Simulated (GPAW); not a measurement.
Planning a run of GPAW 26.7.0 on YN (honeycomb monolayer). The input:

```python
import json
import numpy as np
from gpaw.mpi import world
from gpaw.response.g0w0 import G0W0

gw = G0W0('full.gpw',
    filename='gw',
    kpts=[0, 6],
    bands=(6, 10),
    ecut=40,
    nbands=78,
    truncation='2D',
    integrate_gamma='sphere',
    q0_correction=True,
    frequencies={'type': 'nonlinear', 'domega0': 0.15, 'omega2': 15.0},
    eta=0.1,
    nblocksmax=True)
gw.calculate()
res = {mode: {k: v for k, v in r.items() if k != 'sigma_eskwn'}
       for mode, r in gw.all_results.items()}

if world.rank == 0:
    with open('result.json', 'w') as f:
        json.dump(res, f, default=lambda x: x.tolist())
```

```sh
mpirun -n 8 gpaw python run.py
```

The stored states that it reads are on a 9×9×1 mesh. The cell holds 2 atoms: 1 Y and 1 N. Its edges and angles: a = 3.729 Å, b = 3.729 Å, c = 11.400 Å, α = 90.0°, β = 90.0°, γ = 120.0°. Vacuum lies along c.

How long will it take on 8 MPI ranks of Arm Neoverse V1, shared host, and how much memory?

It took 94 s; on shared hardware allow 47 s to 3.1 min. Peak host memory was 3.2 GiB.

The screening grows as filled bands × empty bands × pairs of k points, times the square of the screening basis for the matrix.

[Paths, hosts, dates, memory and timing lines, banners, echoed tables and standing remarks are left out of the program output.]

[Logs are printed without paths, hosts, clocks, repeated set-up lines and the standing remarks that a program may print on its own settings, such as how far it seeks lower states.]

[Runs of the session that timed out or met a known fault of the program may be left out.]

[Hosts, paths, dates, database ids (printed as entryN), source tags and the programs' standing remarks are cut or masked in the printed files.]
